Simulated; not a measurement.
**CsCuCl3 in the perovskite structure: parallel and opposed starts**

Aim: find out whether CsCuCl3 in the perovskite structure keeps magnetic moments.

Main program and level: unnamed code; PBE with U = 6.3 eV on Cu d; plane waves, collinear spin, no spin–orbit coupling.

## Step 1: Set-up

The structure is cubic, space group Pm-3m (No. 221). The conventional cell has a = 4.873 Å, b = 4.873 Å, c = 4.873 Å, α = 90.00°, β = 90.00°, γ = 90.00°. Nearest to Cs lie 12 Cl at 3.45 Å. Nearest to Cu lie 6 Cl at 2.44 Å. Cl has 2 Cu at 2.44 Å and 4 Cs at 3.45 Å nearest. perovskite prototype, lattice guessed from radii. Farther neighbours and most contacts between anions are not listed.

This cell was built for the study (perovskite prototype, lattice guessed from radii), not taken from an experiment; the compound need not form in this structure.

The cell was relaxed beforehand under PBEsol with U = 5.4 eV on Cu d, from parallel moments.

## Step 2: Probe run

One run in the crystal's own cell, under PBE with U = 6.3 eV on Cu d, shows which elements keep a moment. Transition or f elements with 0.3 μB or more enter the spin model; moments induced on other atoms do not.

Contents of input.yaml:

```yaml
crystal:
  lattice:
    - [4.8728764333, 0.0, 0.0]
    - [0.0, 4.8728764333, 0.0]
    - [0.0, 0.0, 4.8728764333]
  atoms:
    - { symbol: Cs, position: [0.5, 0.5, 0.5] }
    - { symbol: Cu, position: [0.0, 0.0, 0.0], spin: 1.0 }
    - { symbol: Cl, position: [0.5, 0.0, 0.0] }
    - { symbol: Cl, position: [0.0, 0.5, 0.0] }
    - { symbol: Cl, position: [0.0, 0.0, 0.5] }
magnetization:
  spin_polarized: true
kpoints:
  mp_grid: { grid: [5, 5, 5] }
hamiltonian:
  xc: pbe
  hubbard: { sites: [{ species: Cu, l: d, u_eff: 6.3 }] }
scf:
  occupations: { method: fermi_dirac, width: 0.05 }
output:
  eigenvalues: true
```

Run with:

```console
dft run input.yaml --threads 2 --pin off --max-ram 5120MiB --backend cpu --events-out ev --progress --plain --runs-dir out
```

Numbers of over 12 decimals in the logs are rounded to 6 here.

What it wrote:

```text
Cs: projections on atomic orbitals take those of the free atom [Kr 4d10] 5s2 5p6 6s1, of charge +0.00 (hamiltonian.pseudopotentials.projection_atoms); the dataset's partial waves leave at most 8.5e-6 of an orbital's norm unspanned inside its sphere
Cu: projections on atomic orbitals take those of the free atom [Ne] 3s2 3p6 3d10 4s1, of charge +0.00 (hamiltonian.pseudopotentials.projection_atoms); the dataset's partial waves leave at most 2.0e-6 of an orbital's norm unspanned inside its sphere
Cl: projections on atomic orbitals take those of the free atom [Ne] 3s2 3p5, of charge +0.00 (hamiltonian.pseudopotentials.projection_atoms); the dataset's partial waves leave at most 2.1e-7 of an orbital's norm unspanned inside its sphere
Engine: dft, x86_64-unknown-linux-gnu
Pseudopotentials: kind: paw
Pseudopotential: Cs, paw, valence charge 9, recommended cutoff 420 eV (normal), Cs.paw
Pseudopotential: Cu, paw, valence charge 19, recommended cutoff 420 eV (normal), Cu.paw
Pseudopotential: Cl, paw, valence charge 7, recommended cutoff 420 eV (normal), Cl.paw
Functional definition: PBE
  parameter kappa = 0.804
  parameter beta = 0.066725
  exchange = pbe_x(kappa = kappa, mu = beta*pi^2/3)
  correlation = pbe_c(beta = beta)
Crystal: 5 atoms, lattice volume = 115.706 Å³
Basis set: ecut = 420 eV, 2301 PW (Γ)
Bands: 30, of which v1, the nominal top of the filled ones, is band 25 counted from 1 (24 counted from 0)
Symmetry: 48 space group operations
Space group: Pm-3m (ITA 221), of the structure as read, at distance tolerance 4.9e-5 Å
Magnetic group: BNS 221.92 (UNI 1594), of the structure as read, at distance tolerance 4.9e-5 Å
k-points: 10 of 125
Non-local potential: Cs, projectors of the file, l = 0: 3, l = 1: 2, l = 2: 2, l = 3: 2
Non-local potential: Cu, projectors of the file, l = 0: 3, l = 1: 2, l = 2: 3, l = 3: 1
Non-local potential: Cl, projectors of the file, l = 0: 2, l = 1: 2, l = 2: 2
PAW form: soft (Blöchl's): semilocal exchange-correlation on the pseudo side does not see the compensation charge
PAW one-centre angular grid: Cs, 194 points (default); XC on 64 Gauss nodes
PAW one-centre angular grid: Cu, 590 points (default); XC on 64 Gauss nodes
PAW one-centre angular grid: Cl, 110 points (default); XC on 64 Gauss nodes
Initial density: superposition of atomic densities (chi_scale 0.1, normalization cell, long waves kept (reshape's long-wave potential 0.00 eV rms))
Starting moments: Σ|m| = 1 μB on 1 of 5 sites
Initial wavefunctions: pseudopotential atomic-orbital guess
Functional: x = pbe(κ = 0.804, μ = 0.219515), c = pbe(β = 0.066725)
[...]
iter 17 did not close the SCF: its close was put off for a magnetic moment that had not settled (scf_convergence_deferred on its scf_iter line)
SCF iter  17: F=-15538.748878 eV  HF=-15538.748878 eV  |F-HF|=1.11e-8  |Δ(HF+E_count)|=   4.41e-8  Δρ=2.80e-6 (↑6.19e-7 ↓2.80e-6)  dr2=1.53e-8  dr2_m=1.97e-9  M=0.000 μB ∫|m|=0.000 μB  β_m=0.99  ethr=2.04e-10  ⟨swp⟩=2.9  Hψ=1422  notcnv=0
SCF iter  18: F=-15538.748878 eV  HF=-15538.748878 eV  |F-HF|=4.31e-10  |Δ(HF+E_count)|=  1.71e-10  Δρ=2.75e-7 (↑2.47e-7 ↓2.75e-7)  dr2=6.63e-10  dr2_m=8.12e-12  M=0.000 μB ∫|m|=0.000 μB  ethr=3.13e-11  ⟨swp⟩=1.0  Hψ=1500  notcnv=0
SCF 1 converged in 18 iterations: F = -15538.748878 eV  dr2 = 6.63e-10
[...]
WARN: the starting moments were not kept: the SCF closed with an absolute magnetisation of 1.1e-5 μB, where they sum to 1 μB in size (1 site). That is at most 0.1 of that sum. Measured as dr2_m measures the in/out step, that magnetisation stands 4.4e-11 eV from none, at or under the dr2_threshold of 1.0e-7 eV: it is no larger than a step whose dr2_m would equal this threshold. The system may hold no moment; this SCF  [...]
SCF converged after 18 iterations
Magnetization: 0.0000 μB (24.5000 up, 24.5000 down)
Absolute magnetization: 0.0000 μB (∫|ρ↑−ρ↓|, with the PAW one-centre terms)
Spin contamination: 0.0000 ħ² per cell (⟨S²⟩ above its minimum at these occupations)
Per-site moments (μB) at R_I (Å): [(5.980287058351246e-8, 1.421328), (3.7870698590840097e-6, 1.005031), (1.9555981017767124e-6, 1.005031), (1.9555981016930463e-6, 1.005031), (1.9555981018606644e-6, 1.005031)]
Free energy (F): -15538.748878 eV
Harris-Foulkes:  -15538.748878 eV  (|F-HF|=4.31e-10)
Internal energy: -15538.728401 eV  (E = F + TS)
E sigma→0 (E₀):  -15538.738640 eV
Entropy (-TS):   -0.020477 eV (-4.095 meV/atom)
Fermi energy:    4.898590 eV
--- Per-component energies (eV) ---
  E_band       = -599.613867
  E_kinetic    = 927.817275
  E_local      = -7307.382258  (includes V_loc(G=0)·N_el)
  E_nonlocal   = 518.288770
  E_hartree    = 3189.878500
  E_xc         = -584.692500
  E_vxc        = -607.440974  (∫ρ·V_xc dr)
  E_hubbard    = 0.883104  (on-site DFT+U / exact-exchange correction)
  E_vhub       = -28.783840  (the Hubbard potential's part of the band-sum identity)
  E_paw        = -8717.592889  (= ΣΔE_a)
  E_vpaw       = -481.869061  (= ΣTr[D̂ρ^β])
  E_aug_tail   = 0.000579  (compensation charges beyond the density's cutoff)
  E_ewald      = -3565.928983
  E_smearing   = -0.020477  (= −TS)
  E_closure    = 0.000000  (closes the sum)
  Σ components = -15538.748878   (vs F -15538.748878, Δ=0.00e0)
--- Band table (eV; the first three rows and the last of 20) ---
  k-point 0 ↑: bands = [... 21 lower, 3.8353, 4.4858, 4.4858, 4.4858, 8.2908, 11.0688, 11.0688, 11.6938, ... 1 higher]
  k-point 1 ↑: bands = [... 21 lower, 3.8352, 4.1644, 4.3948, 4.3948, 9.0181, 11.5331, 11.5646, 12.3236, ... 1 higher]
  k-point 2 ↑: bands = [... 21 lower, 3.9368, 3.9368, 4.1767, 4.1767, 10.6017, 12.5593, 12.5710, 13.0136, ... 1 higher]
  k-point 9 ↓: bands = [... 21 lower, 4.4801, 4.5782, 5.4463, 5.4463, 11.6457, 12.0787, 12.0787, 13.2366, ... 1 higher]
Occupation matrices written to <dir>
```

Wall time 5.2 s (2 threads of Intel Xeon Platinum 8375C at 2.90GHz (Ice Lake), shared host); peak memory 0.48 GiB; 8.7 s of CPU time.

The column dr2 measures how far the density is from self-consistency, as an energy; F and HF (Harris–Foulkes) agree once it is small.

No atom keeps a moment above 0.05 μB.

The run ends non-magnetic; no element reaches 0.3 μB.

## Step 3: Parallel start

The parallel start is run again with a narrower occupation width, which is kinder to small moments.

input.yaml, as its differences from that of step 2:

```diff
@@ -19,3 +19,3 @@
 scf:
-  occupations: { method: fermi_dirac, width: 0.05 }
+  occupations: { method: fermi_dirac, width: 0.04 }
 output:
```

What it wrote:

```text
[...]
Crystal: 5 atoms, lattice volume = 115.706 Å³
Basis set: ecut = 420 eV, 2301 PW (Γ)
Bands: 30, of which v1, the nominal top of the filled ones, is band 25 counted from 1 (24 counted from 0)
Symmetry: 48 space group operations
[...]
k-points: 10 of 125
[...]
Starting moments: Σ|m| = 1 μB on 1 of 5 sites
[...]
SCF iter   1: F=—  HF=-15540.196717 eV  |F-HF|=—  |Δ(HF+E_count)|=         —  Δρ=6.76e-2 (↑2.66e-2 ↓6.76e-2)  dr2=5.02e0  dr2_m=1.81e0  M=0.146 μB ∫|m|=0.162 μB  β_m=0.30  ethr=3.10e-3  ⟨swp⟩=8.8  Hψ=2893  notcnv=0
[...]
SCF iter  18: F=-15538.744921 eV  HF=-15538.744921 eV  |F-HF|=3.64e-12  |Δ(HF+E_count)|=   6.90e-9  Δρ=1.03e-7 (↑6.79e-8 ↓1.03e-7)  dr2=3.82e-11  dr2_m=2.71e-12  M=0.000 μB ∫|m|=0.000 μB  ethr=1.84e-12  ⟨swp⟩=1.1  Hψ=1974  notcnv=0
SCF 1 converged in 18 iterations: F = -15538.744921 eV  dr2 = 3.82e-11
[...]
SCF converged after 18 iterations
Magnetization: 0.0000 μB (24.5000 up, 24.5000 down)
Absolute magnetization: 0.0000 μB (∫|ρ↑−ρ↓|, with the PAW one-centre terms)
[...]
Per-site moments (μB) at R_I (Å): [(1.0004944466539532e-8, 1.421328), (4.5090535204438054e-7, 1.005031), (1.0730559374449539e-7, 1.005031), (1.073055939045533e-7, 1.005031), (1.0730559398218871e-7, 1.005031)]
Free energy (F): -15538.744921 eV
[...]
Internal energy: -15538.729679 eV  (E = F + TS)
E sigma→0 (E₀):  -15538.737300 eV
Entropy (-TS):   -0.015242 eV (-3.048 meV/atom)
Fermi energy:    4.883969 eV
[...]
--- Band table (eV; the first three rows and the last of 20) ---
  k-point 0 ↑: bands = [... 21 lower, 3.8358, 4.4860, 4.4860, 4.4860, 8.2889, 11.0694, 11.0694, 11.6942, ... 1 higher]
  k-point 1 ↑: bands = [... 21 lower, 3.8354, 4.1640, 4.3949, 4.3949, 9.0163, 11.5337, 11.5652, 12.3241, ... 1 higher]
  k-point 2 ↑: bands = [... 21 lower, 3.9369, 3.9369, 4.1767, 4.1767, 10.5999, 12.5600, 12.5716, 13.0141, ... 1 higher]
  k-point 9 ↓: bands = [... 21 lower, 4.4804, 4.5787, 5.4443, 5.4443, 11.6450, 12.0785, 12.0785, 13.2365, ... 1 higher]
Occupation matrices written to <dir>
```

Wall time 4.2 s (2 threads); peak memory 0.45 GiB.

No atom keeps a moment above 0.05 μB.

The run ends non-magnetic.

## Step 4: Compensated q=(1/2,1/2,1/2) +− start

Some crystals lose a parallel moment but keep an opposed one, so this pattern is tried.

input.yaml, the sections that differ from step 3:

```yaml
crystal:
  lattice:
    - [9.7457528666, 0.0, 0.0]
    - [4.8728764333, 4.8728764333, 0.0]
    - [4.8728764333, 0.0, 4.8728764333]
  atoms:
    - { symbol: Cs, position: [0.75, 0.5, 0.5] }
    - { symbol: Cs, position: [0.25, 0.5, 0.5] }
    - { symbol: Cu, position: [0.0, 0.0, 0.0], spin: 1.0 }
    - { symbol: Cu, position: [0.5, 0.0, 0.0], spin: -1.0 }
    - { symbol: Cl, position: [0.25, 0.0, 0.0] }
    - { symbol: Cl, position: [0.75, 0.0, 0.0] }
    - { symbol: Cl, position: [0.75, 0.5, 0.0] }
    - { symbol: Cl, position: [0.25, 0.5, 0.0] }
    - { symbol: Cl, position: [0.75, 0.0, 0.5] }
    - { symbol: Cl, position: [0.25, 0.0, 0.5] }
output:
  eigenvalues: true
  write_density: true
  write_potential: true
  elf: true
  volumetric_format: npy
# magnetization, kpoints, hamiltonian, scf: as in step 3
```

What it wrote:

```text
[...]
Crystal: 10 atoms, lattice volume = 231.412 Å³
Basis set: ecut = 420 eV, 4573 PW (Γ)
Bands: 60, of which v1, the nominal top of the filled ones, is band 49 counted from 1 (48 counted from 0)
Symmetry: 48 space group operations
[...]
k-points: 10 of 125
[...]
Starting moments: Σ|m| = 2 μB on 2 of 10 sites
[...]
k-point 0 ↑: bands = [... 45 lower, 4.6681, 4.6681, 4.6681, 5.7342, 5.7342, 8.2944, 11.0677, 11.0677, ... 7 higher]
  k-point 1 ↑: bands = [... 45 lower, 4.3965, 4.3965, 4.6588, 4.9565, 5.7306, 9.0215, 11.5320, 11.5635, ... 7 higher]
  k-point 2 ↑: bands = [... 45 lower, 3.9523, 4.1768, 4.1768, 4.6438, 5.7249, 10.6050, 12.5581, 12.5700, ... 7 higher]
  k-point 9 ↓: bands = [... 45 lower, 4.3526, 4.6620, 4.6620, 4.9685, 4.9685, 9.9448, 11.1313, 12.1663, ... 7 higher]
Occupation matrices written to <dir>
[key lines of the parts left out:]
SCF converged after 18 iterations
Magnetization: 0.0000 μB (49.0000 up, 49.0000 down)
Free energy (F): -31077.459174 eV
Fermi energy:    5.012300 eV
```

Elapsed: 9.3 s, on 2 threads; peak memory 0.8 GiB.

No atom keeps a moment above 0.05 μB.

The run ends non-magnetic.

## Step 5: Compensated q=(0,1/2,1/2) +− start

Some crystals lose a parallel moment but keep an opposed one, so this pattern is tried.

This run holds the same structure in another cell (a 9.746 → 4.873 Å, b 6.891 → 9.746 Å, α 60.0 → 45.0°, β 45.0 → 90.0°, γ 45.0 → 90.0°).

input.yaml, the sections that differ from step 4:

```yaml
crystal:
  lattice:
    - [4.8728764333, 0.0, 0.0]
    - [0.0, 9.7457528666, 0.0]
    - [0.0, 4.8728764333, 4.8728764333]
  atoms:
    - { symbol: Cs, position: [0.5, 0.0, 0.5] }
    - { symbol: Cs, position: [0.5, 0.5, 0.5] }
    - { symbol: Cu, position: [0.0, 0.0, 0.0], spin: 1.0 }
    - { symbol: Cu, position: [0.0, 0.5, 0.0], spin: -1.0 }
    - { symbol: Cl, position: [0.5, 0.0, 0.0] }
    - { symbol: Cl, position: [0.5, 0.5, 0.0] }
    - { symbol: Cl, position: [0.0, 0.25, 0.0] }
    - { symbol: Cl, position: [0.0, 0.75, 0.0] }
    - { symbol: Cl, position: [0.0, 0.75, 0.5] }
    - { symbol: Cl, position: [0.0, 0.25, 0.5] }
output:
  eigenvalues: true
# magnetization, kpoints, hamiltonian, scf: as in step 4
```

What it wrote:

```text
[...]
Crystal: 10 atoms, lattice volume = 231.412 Å³
Basis set: ecut = 420 eV, 4517 PW (Γ)
Bands: 60, of which v1, the nominal top of the filled ones, is band 49 counted from 1 (48 counted from 0)
Symmetry: 16 space group operations
[...]
k-points: 18 of 125
[...]
Starting moments: Σ|m| = 2 μB on 2 of 10 sites
[...]
k-point 0 ↑: bands = [... 45 lower, 4.4841, 4.4841, 4.4875, 4.6376, 5.7149, 8.2893, 11.0681, 11.0704, ... 7 higher]
  k-point 1 ↑: bands = [... 45 lower, 4.1627, 4.3929, 4.3962, 4.4440, 5.2342, 9.0162, 11.5337, 11.5645, ... 7 higher]
  k-point 2 ↑: bands = [... 45 lower, 4.0512, 4.1323, 4.1743, 4.1773, 4.2747, 10.5994, 11.0999, 12.5590, ... 7 higher]
  k-point 17 ↓: bands = [... 45 lower, 4.4416, 4.4840, 4.8601, 4.9055, 5.2224, 11.1224, 11.5319, 12.6563, ... 7 higher]
Occupation matrices written to <dir>
[key lines of the parts left out:]
SCF converged after 18 iterations
Magnetization: 0.0000 μB (49.0000 up, 49.0000 down)
Free energy (F): -31077.479763 eV
Fermi energy:    4.983619 eV
```

It took 13 s on 2 threads; peak memory 0.9 GiB; 25 s of CPU time.

No atom keeps a moment above 0.05 μB.

The run ends non-magnetic.

## Step 6: What came out

| Property | Result |
| --- | --- |
| start “parallel +” | non-magnetic |
| start “compensated q=(1/2,1/2,1/2) +−” | non-magnetic |
| start “compensated q=(0,1/2,1/2) +−” | non-magnetic |

What this shows: CsCuCl3 in the perovskite structure keeps no moment at this level from any start that finished. In an undistorted cell degenerate orbitals stay equally filled, which can quench a moment that a distorted cell would keep. The cell was built from a prototype and relaxed; a distortion that needs a larger cell, or another structure that the compound may prefer, is not captured.

[Logs and program files are shortened in this print: banners, set-up blocks, solver, clock and traceback lines can be left out without a mark of their own.]

[Logs are printed without paths, hosts, clocks, repeated set-up lines and the standing remarks that a program may print on its own settings, such as how far it seeks lower states.]

[Hosts, paths, dates, database ids (printed as entryN), source tags and the programs' standing remarks are cut or masked in the printed files.]

[Where a cell is said to come from a database of computed structures, the database is the Materials Project.]
